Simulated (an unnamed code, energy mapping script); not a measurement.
# MnN in the zinc-blende structure: J from the energies of magnetic orders, part 2 of 2

Aim: the exchange couplings of MnN in the zinc-blende structure from the energies of a few collinear orders, and the ordering temperature that they give.

PBE with 35 % exact exchange on Mn d, ortho-atomic projectors; plane waves, collinear spin, no spin–orbit coupling.

So far. Step 6 (Run 5 (parallel; cell C, 6 atoms)): The run ends ferromagnetic. For each magnetic atom its energy differs from the parallel run of the first cell by 0.35 meV, an error that one common reference would have brought in. Step 7 (Uncompensated ++− start in cell C (6 atoms)): The run ends ferrimagnetic, 243.54 meV a magnetic atom above the parallel order of its cell (energies taken at zero occupation width, not the printed F).

**8. Order 7: parallel, cell D of 6 atoms**

The parallel order again, as the reference for this cell.

This run holds the same structure in another cell (b 3.323 → 4.699 Å, c 7.430 → 5.755 Å, α 102.9 → 114.1°, β 102.9 → 106.8°).

input.yaml reads:

```yaml
crystal:
  lattice:
    - [0.0, -2.349605873, -2.349605873]
    - [-4.699211746, 0.0, 0.0]
    - [2.349605873, 4.699211746, -2.349605873]
  atoms:
    - { symbol: Mn, position: [0.666666667, 0.666666667, 0.333333333], spin: 4.5 }
    - { symbol: Mn, position: [0.333333333, 0.333333333, 0.666666667], spin: 4.5 }
    - { symbol: Mn, position: [0.0, 0.0, 0.0], spin: 4.5 }
    - { symbol: "N", position: [0.166666667, 0.416666667, 0.333333333] }
    - { symbol: "N", position: [0.833333333, 0.083333333, 0.666666667] }
    - { symbol: "N", position: [0.5, 0.75, 0.0] }
magnetization:
  spin_polarized: true
kpoints:
  mp_grid: { grid: [11, 11, 11] }
hamiltonian:
  xc: pbe
  hubbard:
    sites: [{ species: Mn, l: d, exx: { coeff: 0.35 } }]
    projectors: ortho-atomic
scf:
  occupations: { method: fermi_dirac, width: 0.05 }
output:
  eigenvalues: true
```

On the command line:

```bash
> dft run input.yaml --threads 4 --pin off --max-ram 8192MiB --backend cpu --events-out ev --progress --plain --runs-dir out
```

Numbers of over 12 decimals in the logs are rounded to 6 here.

What it wrote:

```text
[...]
Crystal: 6 atoms, lattice volume = 77.828 Å³
Basis set: ecut = 420 eV, 1543 PW (Γ)
Bands: 45, of which v1, the nominal top of the filled ones, is band 30 counted from 1 (29 counted from 0)
Symmetry: 12 space group operations
[...]
k-points: 216 of 1331 (time reversal used)
[...]
Starting moments: Σ|m| = 13.5 μB on 3 of 6 sites
[...]
k-point 0 ↑: bands = [... 26 lower, 6.0628, 6.0628, 6.4488, 6.4488, 7.6507, 7.6507, 8.6745, 8.6745, ... 11 higher]
  k-point 1 ↑: bands = [... 26 lower, 5.9916, 6.1245, 6.4381, 6.6325, 7.3774, 7.9703, 8.6760, 8.7958, ... 11 higher]
  k-point 2 ↑: bands = [... 26 lower, 5.9191, 6.1698, 6.4281, 6.7870, 7.3543, 8.3337, 8.7474, 9.0666, ... 11 higher]
  k-point 215 ↓: bands = [... 26 lower, 13.8772, 13.8772, 14.0844, 14.0851, 14.1980, 14.2598, 14.2598, 15.2004, ... 11 higher]
Occupation matrices written to <dir>
[key lines of the parts left out:]
SCF converged after 13 iterations
Magnetization: 12.0000 μB (36.0000 up, 24.0000 down)
Free energy (F): -12822.779054 eV
Fermi energy:    10.396531 eV
```

Wall time 58 s (4 threads of Arm Neoverse V1, shared host); peak memory 1.3 GiB; 3.5 min of CPU time.

The run ends ferromagnetic. For each magnetic atom its energy differs from the parallel run of the first cell by 0.13 meV, an error that one common reference would have brought in.

**9. Uncompensated ++− start in cell D (6 atoms)**

This order reverses 6.67 of the 12 neighbours at 3.32 Å, 2.67 of the 6 neighbours at 4.70 Å and 8 of the 24 neighbours at 5.75 Å, counted for an average magnetic atom.

input.yaml: that of step 8 with these lines changed.

```diff
@@ -8,3 +8,3 @@
     - { symbol: Mn, position: [0.333333333, 0.333333333, 0.666666667], spin: 4.5 }
-    - { symbol: Mn, position: [0.0, 0.0, 0.0], spin: 4.5 }
+    - { symbol: Mn, position: [0.0, 0.0, 0.0], spin: -4.5 }
     - { symbol: "N", position: [0.166666667, 0.416666667, 0.333333333] }
```

What it wrote:

```text
[...]
Crystal: 6 atoms, lattice volume = 77.828 Å³
Basis set: ecut = 420 eV, 1543 PW (Γ)
Bands: 45, of which v1, the nominal top of the filled ones, is band 30 counted from 1 (29 counted from 0)
Symmetry: 4 space group operations
[...]
k-points: 216 of 1331 (time reversal used)
[...]
Starting moments: Σ|m| = 13.5 μB on 3 of 6 sites
[...]
k-point 1 ↑: bands = [... 26 lower, 7.0218, 7.8921, 8.4559, 8.5930, 9.8547, 10.8422, 10.9197, 11.4565, ... 11 higher]
  k-point 2 ↑: bands = [... 26 lower, 7.1739, 8.1904, 8.3545, 8.6142, 9.9303, 10.6847, 10.8246, 11.4398, ... 11 higher]
  k-point 215 ↓: bands = [... 26 lower, 8.7085, 9.1697, 9.3624, 13.4499, 13.4504, 13.8148, 13.8913, 13.9639, ... 11 higher]
Occupation matrices written to <dir>
[key lines of the parts left out:]
SCF converged after 14 iterations
Magnetization: 2.9127 μB (31.4564 up, 28.5436 down)
Free energy (F): -12821.899501 eV
Fermi energy:    9.951213 eV
```

Run time: 65 s. Hardware: 4 threads; peak memory 1.4 GiB.

The run ends ferrimagnetic, 292.81 meV a magnetic atom above the parallel order of its cell (energies taken at zero occupation width, not the printed F).

**10. Parallel start in cell E (6 atoms)**

A new cell needs its own zero of energy.

This run holds the same structure in another cell (b 4.699 → 3.323 Å, c 5.755 → 8.139 Å, α 114.1 → 90.0°, β 106.8 → 90.0°, γ 90.0 → 120.0°).

input.yaml, the sections that differ from step 9:

```yaml
crystal:
  lattice:
    - [0.0, 2.349605873, 2.349605873]
    - [-2.349605873, 0.0, -2.349605873]
    - [-4.699211746, -4.699211746, 4.699211746]
  atoms:
    - { symbol: Mn, position: [0.0, 0.0, 0.0], spin: 4.5 }
    - { symbol: Mn, position: [0.333333333, 0.666666667, 0.666666667], spin: 4.5 }
    - { symbol: Mn, position: [0.666666667, 0.333333333, 0.333333333], spin: 4.5 }
    - { symbol: "N", position: [0.333333333, 0.666666667, 0.916666667] }
    - { symbol: "N", position: [0.666666667, 0.333333333, 0.583333333] }
    - { symbol: "N", position: [0.0, 0.0, 0.25] }
kpoints:
  mp_grid: { grid: [12, 12, 5] }
# magnetization, hamiltonian, scf, output: as in step 9
```

What it wrote:

```text
[...]
Crystal: 6 atoms, lattice volume = 77.828 Å³
Basis set: ecut = 420 eV, 1539 PW (Γ)
Bands: 45, of which v1, the nominal top of the filled ones, is band 30 counted from 1 (29 counted from 0)
Symmetry: 18 space group operations
[...]
k-points: 81 of 720 (time reversal used)
[...]
Starting moments: Σ|m| = 13.5 μB on 3 of 6 sites
[...]
k-point 1 ↑: bands = [... 26 lower, 5.9114, 5.9114, 6.1153, 6.1153, 7.8124, 9.4947, 11.2556, 11.2556, ... 11 higher]
  k-point 2 ↑: bands = [... 26 lower, 5.8583, 5.8583, 6.1870, 6.1870, 7.2884, 10.3496, 11.0947, 11.1355, ... 11 higher]
  k-point 80 ↓: bands = [... 26 lower, 13.1010, 13.8692, 13.8692, 13.8692, 14.2668, 14.2668, 14.2668, 15.2001, ... 11 higher]
Occupation matrices written to <dir>
[key lines of the parts left out:]
SCF converged after 13 iterations
Magnetization: 12.0000 μB (36.0000 up, 24.0000 down)
Free energy (F): -12822.779422 eV
Fermi energy:    10.405388 eV
```

Run time: 20 s. Hardware: 4 threads; peak memory 0.67 GiB; 75 s of CPU time.

The run ends ferromagnetic. For each magnetic atom its energy differs from the parallel run of the first cell by -0.01 meV, an error that one common reference would have brought in.

**11. Order 10: uncompensated ++−, cell E of 6 atoms**

This order reverses 4 of the 12 neighbours at 3.32 Å, 4 of the 6 neighbours at 4.70 Å and 12 of the 24 neighbours at 5.75 Å, counted for an average magnetic atom.

input.yaml: that of step 10 with these lines changed.

```diff
@@ -8,3 +8,3 @@
     - { symbol: Mn, position: [0.333333333, 0.666666667, 0.666666667], spin: 4.5 }
-    - { symbol: Mn, position: [0.666666667, 0.333333333, 0.333333333], spin: 4.5 }
+    - { symbol: Mn, position: [0.666666667, 0.333333333, 0.333333333], spin: -4.5 }
     - { symbol: "N", position: [0.333333333, 0.666666667, 0.916666667] }
```

What it wrote:

```text
[...]
Crystal: 6 atoms, lattice volume = 77.828 Å³
Basis set: ecut = 420 eV, 1539 PW (Γ)
Bands: 45, of which v1, the nominal top of the filled ones, is band 30 counted from 1 (29 counted from 0)
Symmetry: 6 space group operations
[...]
k-points: 81 of 720 (time reversal used)
[...]
Starting moments: Σ|m| = 13.5 μB on 3 of 6 sites
[...]
k-point 1 ↑: bands = [... 26 lower, 8.0487, 8.0487, 8.7746, 11.0290, 11.2749, 11.2749, 11.8665, 11.8665, ... 11 higher]
  k-point 2 ↑: bands = [... 26 lower, 8.0551, 8.0551, 8.9089, 10.8614, 11.2765, 11.2765, 11.8567, 11.8567, ... 11 higher]
  k-point 80 ↓: bands = [... 26 lower, 8.8194, 8.9193, 9.1510, 12.9826, 13.2766, 13.6677, 13.9401, 14.0701, ... 11 higher]
Occupation matrices written to <dir>
[key lines of the parts left out:]
SCF converged after 17 iterations
Magnetization: 3.7275 μB (31.8637 up, 28.1363 down)
Free energy (F): -12822.313587 eV
Fermi energy:    10.155874 eV
```

Elapsed: 27 s, on 4 threads; peak memory 0.69 GiB; 1.7 min of CPU time.

The run ends ferrimagnetic, 156.66 meV a magnetic atom above the parallel order of its cell (energies taken at zero occupation width, not the printed F).

**12. The fit**

Each energy difference is a sum of couplings weighted by the pairs that the order reverses. A few near shells are fitted to the differences by least squares. Energies are those extrapolated to zero occupation width, not the free energies F.

The orders side by side; each is measured from the parallel order in the same cell and on the same mesh:

```csv
order,atoms,energy (meV a magnetic atom),moments (μB),moments kept as typed,"opposed neighbours at 3.32, 4.70, 5.75 Å"
parallel in cell A,4,0.00,3.76,yes,"0, 0, 0"
compensated +− in cell A,4,385.95,3.68,yes,"8, 0, 16"
parallel in cell B,4,0.00,3.76,yes,"0, 0, 0"
compensated +− in cell B,4,262.35,3.70,yes,"6, 6, 12"
parallel in cell C,6,0.00,3.76,yes,"0, 0, 0"
uncompensated ++− in cell C,6,243.54,3.70 to 3.71,yes,"5.33, 1.33, 16"
parallel in cell D,6,0.00,3.76,yes,"0, 0, 0"
uncompensated ++− in cell D,6,292.81,3.64 to 3.80,yes,"6.67, 2.67, 8"
parallel in cell E,6,0.00,3.76,yes,"0, 0, 0"
uncompensated ++− in cell E,6,156.66,3.70 to 3.73,yes,"4, 4, 12"
```

Couplings from the energies, with E = −Σ J e·e over ordered pairs:

```
 pair  distance (Å)  neighbours  J (meV)
Mn–Mn          3.32          12     24.2
Mn–Mn          4.70           6    -2.67
Mn–Mn          5.75          24   0.0124
Mn–Mn          6.65          12    -1.23
```

These orders cannot tell some unfitted shells from fitted ones: the value at 3.32 Å holds J(3.32) + 4 J(8.79); other unfitted shells add to the values wholly or in part.

Adding the shell at 7.43 Å gives 25, -2.3, 0.12, -1.4 and -0.52 meV and a mean-field temperature of 2008 K, an exact solve that tests nothing.

In mean field these couplings order at 2015 K, at q = 0 (the pattern repeats with the chemical cell).

**13. Finite temperature**

Mean field ignores fluctuations and overstates the ordering temperature, so the model is also sampled. The heat capacity peaks where order sets in.

Classical unit spins with these couplings on 8×8×8 copies of a cell that holds the lowest order (512 spins), heat-bath sweeps, cooled from random directions, 831 sweeps to settle and 2493 measured at each temperature, averaged over 4 runs.

```csv
T (K),order along the lowest pattern,net moment,heat capacity (k_B a spin)
242,0.95,0.95,1.08
413,0.91,0.91,1.08
671,0.84,0.84,1.14
843,0.78,0.78,1.24
1014,0.72,0.72,1.41
1272,0.60,0.60,1.84
1444,0.46,0.46,2.09
1615,0.25,0.25,1.53
1787,0.14,0.14,0.66
2045,0.10,0.10,0.39
2216,0.09,0.09,0.29
```

The smoothed heat capacity peaks at 1450 K.

**14. Beside the first set of runs**

The first set of orders, under PBE+U (4 eV), took 20 min of CPU time summed over its finished orders (seed run apart), these 19 min.

| quantity | this set | first set |
| --- | --- | --- |
| J at 3.32 Å, meV | 24.2 | 19.9 |
| J at 4.70 Å, meV | -2.67 | -3.32 |
| J at 5.75 Å, meV | 0.0124 | -0.303 |
| J at 6.65 Å, meV | -1.23 | -1.60 |
| ordering temperature, mean field, K | 2015 | 1490 |
| heat-capacity peak, Monte Carlo, K | 1450 | 1001 |

The coupling that led in the first set goes from 19.9 to 24.2 meV.

**15. Summary of results**

| Quantity | Value |
| --- | --- |
| lowest order tried | parallel |
| largest fitted value (a combination of shells), Mn–Mn at 3.32 Å | 24.2 meV |
| ordering temperature, mean field | 2015 K |
| heat-capacity peak, Monte Carlo | 1450 K |

Of the orders tried, MnN in the zinc-blende structure prefers parallel moments under PBE+35 % on-site EXX, and the heat capacity of the fitted model peaks near 1450 K (Monte Carlo, classical spins). The coupling at 3.32 Å is 1.2 times that of the first set, at 0.97 times the CPU time. The largest fitted value is 24 meV, at 3.32 Å. It is a combination of shells that these orders cannot split, so neither its size nor its sign can be laid on that pair alone. The orders also reverse pairs at 7.43 Å, which are not fitted, so the fitted values hold their part too. With 5 differences for 4 couplings the fit misses by 6.4 meV at most, a small part of the spread. In the fitted orders moments change by up to 3.2 % against the parallel run of the same cell, so their size stays put. Every order is gapless on its mesh at this level. In a metal exchange reaches farther, and a short model of fixed moments is less apt; where the compound is in fact an insulator, these couplings come from a wrongly metallic state. Monte Carlo puts the peak at 0.72 of the mean-field temperature, since mean field leaves out fluctuations. In tests on simple cubic and body-centred models such peaks lay 5 to 6 % under the bulk value. The parallel order holds 4 μB a magnetic atom, spin 2; the common factor (S+1)/S would raise the classical 1450 K to 2176 K, a correction that often overshoots. The cell was built from a prototype and relaxed; a distortion that needs a larger cell, or another structure that the compound may prefer, is not captured.

[Logs and program files are shortened in this print: banners, set-up blocks, solver, clock and traceback lines can be left out without a mark of their own.]

[Logs are printed without paths, hosts, clocks, repeated set-up lines and the standing remarks that a program may print on its own settings, such as how far it seeks lower states.]

[Hosts, paths, dates, database ids (printed as entryN), source tags and the programs' standing remarks are cut or masked in the printed files.]

[Where a cell is said to come from a database of computed structures, the database is the Materials Project.]
